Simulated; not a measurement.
# How the smearing shapes the phonons of Os-Ru-Os stack of (111) layers

Does Os-Ru-Os stack of (111) layers have a Kohn anomaly or a soft branch that a wide smearing hides? The first relaxation steps of the session are not shown, so no cell shown is the starting entry, unless a step says so.

Calculated with an electronic-structure code; DFT LDA, scalar-relativistic, plane waves, PAW; PAW set soft_1.

Report form: the programs' logs are mostly left out.

### 1. The cell after earlier relaxation steps

The cell holds 3 atoms: 2 Os and 1 Ru. Cell: a = 2.632 Å, b = 2.632 Å, c = 32.529 Å, α = 90.0°, β = 90.0°, γ = 120.0°. Vacuum lies along c.

### 2. Relaxing tightly for phonons

Phonons are second derivatives about the minimum, so the remaining forces must be small: the thresholds are tightened. Earlier relaxation steps are not shown.

Input file input.yaml:

```yaml
crystal:
  lattice:
    - [2.6324622817, 0.0, 0.0]
    - [-1.3162311408, 2.2797792104, 0.0]
    - [0.0, 0.0, 32.5290788497]
  atoms:
    - { symbol: Os, position: [0.0, 0.0, 0.1709737272] }
    - { symbol: Ru, position: [0.3333333333, 0.6666666667, 0.2361662325] }
    - { symbol: Os, position: [0.6666666667, 0.3333333333, 0.3013587379] }
  periodic: [true, true, false]
kpoints:
  mp_grid: { grid: [12, 12, 1] }
hamiltonian:
  xc: lda
  pseudopotentials: { kind: paw, paw: { folder: soft_1 }, xc_functional: pbe }
scf:
  occupations: { method: methfessel_paxton, width: 0.2 }
output:
  forces: true
  stress: true
  eigenvalues: true
  write_density: true
  write_potential: true
  elf: true
  volumetric_format: npy
relax:
  adjacent_minimum: "off"
  f_tol: 0.001
  max_steps: 60
  cell: { stress_2d_tol: 0.002 }
```

Run with:

```sh
dft run input.yaml --threads 4 --pin off --max-ram 12288MiB --backend cpu --events-out ev --progress --plain --runs-dir out
```

Run time: 13 s. Hardware: 4 threads of Arm Neoverse V1, shared host; peak memory 0.53 GiB; 50 s of CPU time.

Little changed from the start: no atom moved by 0.005 Å and no cell edge by 0.1 %.

Numbers from this step:

```yaml
metallic_on_mesh: yes
gap_on_the_k_mesh: 0 eV
```

Electrostatic potential energy in the ca plane at fractional y = 0.333, with atoms of Os within 0.2 Å of it. With pseudopotentials it is smooth inside the atoms' cores, unlike the true potential.

Values in eV, 5 rows by 16 columns, each cell a mean:
```
  0   0   0   0  -3 -13  -7 -10  -9 -47 -39  -3   0   0   0   0
  0   0   0   0  -2  -6  -4  -6  -9 -57 -50  -4   0   0   0   0
  0   0   0   0  -3 -13  -7 -12 -10 -45 -38  -3   0   0   0   0
  0   0   0   0  -5 -33 -15 -29 -16 -14 -11  -1   0   0   0   0
  0   0   0   0  -6 -33 -15 -28 -16 -14 -11  -1   0   0   0   0
```
Columns run along c (16.0 Å, from fractional 0.00 to 0.49 of the cell; values clipped at the 3rd and 97th percentile), rows up along a (2.6 Å). Atoms in or near the plane, at fractional coordinates: Os at (0.30, 0.67).

ELF in the ca plane at fractional y = 0.333, with atoms of Os within 0.2 Å of it. It is the smooth field of the valence electrons, not physical close to the nuclei.

Ten even steps from '0' (0.00) to '9' (0.60), each cell a mean:
```
00000000013455554443444556898533210000000000
00000000013466665433444558989732110000000000
00000000013566765433445558879732110000000000
00000000013456655433444557999632110000000000
00000000012445554444454455787533210000000000
00000000012344666554575455555554210000000000
00000000012345676554676445556654310000000000
00000000012344665554565454555544210000000000
```
Columns run along c (16.0 Å, from fractional 0.00 to 0.49 of the cell), rows up along a (2.6 Å). Atoms in or near the plane, at fractional coordinates: Os at (0.30, 0.67).

Valence density in the ca plane at fractional y = 0.333, with atoms of Os within 0.2 Å of it. It is the smooth field of the valence electrons, not physical close to the nuclei.

Ten steps, logarithmic in the rise over the least value, from '0' (0.0 e/Å³) to '9' (8.4 e/Å³), each cell a mean:
```
00000000000123454333444346787421000000000000
00000000000123343323333357998631000000000000
00000000000112333322333358999631000000000000
00000000000123343333333347998631000000000000
00000000000123454433454445776421000000000000
00000000000124566444565434454321000000000000
00000000000124676544676433443321000000000000
00000000000124566444565434554321000000000000
```
Columns run along c (16.0 Å, from fractional 0.00 to 0.49 of the cell), rows up along a (2.6 Å). Atoms in or near the plane, at fractional coordinates: Os at (0.30, 0.67).

### 3. Phonons along a line: Fermi–Dirac smearing of 0.1 eV

Each wavevector is solved by itself, so no interpolation smooths a dip of the branch.

Input file input.yaml:

```yaml
crystal:
  lattice:
    - [2.6325290245, 0.0, 0.0]
    - [-1.3162645122, 2.2798370114, 0.0]
    - [0.0, 0.0, 32.5290788497]
  atoms:
    - { symbol: Os, position: [0.0, 0.0, 0.1709947203] }
    - { symbol: Ru, position: [0.3333333333, 0.6666666667, 0.2361662325] }
    - { symbol: Os, position: [0.6666666667, 0.3333333333, 0.3013377447] }
  periodic: [true, true, false]
kpoints:
  mp_grid: { grid: [18, 18, 1] }
hamiltonian:
  xc: lda
  pseudopotentials: { kind: paw, paw: { folder: soft_1 }, xc_functional: pbe }
scf:
  occupations: { method: fermi_dirac, width: 0.1 }
output:
  eigenvalues: true
phonons:
  method: dfpt
  qpoints:
    - [0, 0, 0]
    - [0.166666667, 0.0, 0.0]
    - [0.333333333, 0.0, 0.0]
    - [0.5, 0.0, 0.0]
```

The job ended after 14 min (4 threads; peak memory 3.6 GiB; 54 min of CPU time).

Each wavevector solved by linear response. The frequency by |q| along the line; 7 of 9 lines:

| \|q\| along the line (Å⁻¹) | mode 1 (cm⁻¹) | mode 2 (cm⁻¹) | mode 3 (cm⁻¹) | mode 4 (cm⁻¹) | mode 5 (cm⁻¹) | mode 6 (cm⁻¹) | mode 7 (cm⁻¹) |
| --- | --- | --- | --- | --- | --- | --- | --- |
| 0.000 | 0 | 0 | 0 | 80.5 | 80.5 | 141 | 141 |
| 0.459 | 55.9 | 76.5 | 105 | 125 | 138 | 151 | 168 |
| 0.919 | 107 | 111 | 123 | 134 | 172 | 179 | 188 |
| 1.378 | 100 | 110 | 112 | 149 | 162 | 168 | 172 |

### 4. Phonons along a line: Fermi–Dirac smearing of 0.25 eV

Edit input.yaml of step 3 so:

```diff
@@ -16,3 +16,3 @@
 scf:
-  occupations: { method: fermi_dirac, width: 0.1 }
+  occupations: { method: fermi_dirac, width: 0.25 }
 output:
```

Wider smearing eases the sum over k-points of a metal but moves the result away from its zero-temperature value.

The job ended after 15 min (4 threads; peak memory 3.6 GiB; 60 min of CPU time).

Each wavevector solved by linear response. The frequency by |q| along the line; 7 of 9 lines:

| \|q\| along the line (Å⁻¹) | mode 1 (cm⁻¹) | mode 2 (cm⁻¹) | mode 3 (cm⁻¹) | mode 4 (cm⁻¹) | mode 5 (cm⁻¹) | mode 6 (cm⁻¹) | mode 7 (cm⁻¹) |
| --- | --- | --- | --- | --- | --- | --- | --- |
| 0.000 | 0 | 0 | 0 | 78.7 | 78.7 | 137 | 137 |
| 0.459 | 55.3 | 76.8 | 103 | 123 | 136 | 148 | 161 |
| 0.919 | 109 | 111 | 122 | 133 | 174 | 178 | 182 |
| 1.378 | 103 | 112 | 114 | 150 | 167 | 171 | 182 |

Against step 3 (now smearing width 0.25 eV), the free energy moves by -83.7 meV an atom.

### 5. Wavevectors along a line: Fermi–Dirac smearing of 0.04 eV

Edit input.yaml of step 4 so:

```diff
@@ -16,3 +16,3 @@
 scf:
-  occupations: { method: fermi_dirac, width: 0.25 }
+  occupations: { method: fermi_dirac, width: 0.04 }
 output:
```

Narrower smearing comes nearer the zero-temperature value but asks more of the mesh.

It took 13 min on 4 threads; peak memory 3.3 GiB.

Each wavevector solved by linear response. Table of frequency by |q| along the line; 7 of 9 lines:

| \|q\| along the line (Å⁻¹) | mode 1 (cm⁻¹) | mode 2 (cm⁻¹) | mode 3 (cm⁻¹) | mode 4 (cm⁻¹) | mode 5 (cm⁻¹) | mode 6 (cm⁻¹) | mode 7 (cm⁻¹) |
| --- | --- | --- | --- | --- | --- | --- | --- |
| 0.000 | 0 | 0 | 0 | 84.0 | 84.0 | 143 | 143 |
| 0.459 | 56.8 | 78.0 | 106 | 128 | 140 | 152 | 172 |
| 0.919 | 106 | 113 | 125 | 136 | 173 | 180 | 194 |
| 1.378 | 94.0 | 109 | 110 | 148 | 164 | 173 | 179 |

Against step 3 (now smearing width 0.04 eV), the free energy moves by +11.4 meV an atom.

### 6. Phonons along a line: Methfessel–Paxton smearing of 0.2 eV

The smearing blurs the Fermi surface that screens the phonons; a Methfessel–Paxton width blurs it less than a thermal one.

Edit input.yaml of step 5 so:

```diff
@@ -16,3 +16,3 @@
 scf:
-  occupations: { method: fermi_dirac, width: 0.04 }
+  occupations: { method: methfessel_paxton, width: 0.2 }
 output:
```

The job ended after 14 min (4 threads; peak memory 3.6 GiB; 55 min of CPU time).

Each wavevector solved by linear response. Frequency against |q| along the line; 7 of 9 lines:

| \|q\| along the line (Å⁻¹) | mode 1 (cm⁻¹) | mode 2 (cm⁻¹) | mode 3 (cm⁻¹) | mode 4 (cm⁻¹) | mode 5 (cm⁻¹) | mode 6 (cm⁻¹) | mode 7 (cm⁻¹) |
| --- | --- | --- | --- | --- | --- | --- | --- |
| 0.000 | 0 | 0 | 0 | 82.5 | 82.5 | 143 | 143 |
| 0.459 | 56.3 | 77.2 | 106 | 127 | 140 | 152 | 172 |
| 0.919 | 106 | 112 | 124 | 136 | 172 | 179 | 194 |
| 1.378 | 99.1 | 110 | 112 | 147 | 163 | 175 | 176 |

Against step 3 (now occupations Methfessel-Paxton and smearing width 0.2 eV), the free energy moves by +14.2 meV an atom.

### 7. The lowest branch at each setting

The lowest frequency by |q| along the line:

| \|q\| along the line (Å⁻¹) | fermi dirac 0.1 eV, k 18x18x1 (cm⁻¹) | fermi dirac 0.25 eV, k 18x18x1 (cm⁻¹) | fermi dirac 0.04 eV, k 18x18x1 (cm⁻¹) | methfessel paxton 0.2 eV, k 18x18x1 (cm⁻¹) |
| --- | --- | --- | --- | --- |
| 0.000 | 0 | 0 | 0 | 0 |
| 0.459 | 55.9 | 55.3 | 56.8 | 56.3 |
| 0.919 | 107 | 109 | 106 | 106 |
| 1.378 | 100 | 103 | 94.0 | 99.1 |

### 8. Outcome

| Item | Value |
| --- | --- |
| phonon run of the rows without a label of their own | LDA, k 18×18×1 |
| lowest branch at the last solved point, Fermi–Dirac 0.1 eV | 100 cm⁻¹ at \|q\| = 1.38 Å⁻¹ |
| lowest branch at the last solved point, Fermi–Dirac 0.25 eV | 103 cm⁻¹ at \|q\| = 1.38 Å⁻¹ |
| lowest branch at the last solved point, Fermi–Dirac 0.04 eV | 94.0 cm⁻¹ at \|q\| = 1.38 Å⁻¹ |
| lowest branch at the last solved point, Methfessel–Paxton 0.2 eV | 99.1 cm⁻¹ at \|q\| = 1.38 Å⁻¹ |

No branch softens by more than 4 % of the top frequency as the smearing narrows, so no anomaly that hangs on the smearing shows at these points. The line holds 4 wavevectors, so a narrow dip between them would be missed. Between Fermi–Dirac 0.25 eV and Fermi–Dirac 0.04 eV the largest change, with modes counted by rank of frequency, is in mode 7 at |q| = 0.919 Å⁻¹, from 182 to 194 cm⁻¹. Where branches cross, a count by rank can hide a softening. At the narrowest width the k mesh may not resolve the Fermi surface, so part of the change can be mesh noise. Spin–orbit coupling, left out here, matters for Os. The PAW files were made for PBE; under other functionals the run regenerates their frozen core. The structure was built by hand as an ordered model, and its stability against other phases was not tested.

[Logs are printed without paths, hosts, clocks, repeated set-up lines and the standing remarks that a program may print on its own settings, such as how far it seeks lower states.]

[Hosts, paths, dates, database ids (printed as entryN), source tags and the programs' standing remarks are cut or masked in the printed files.]
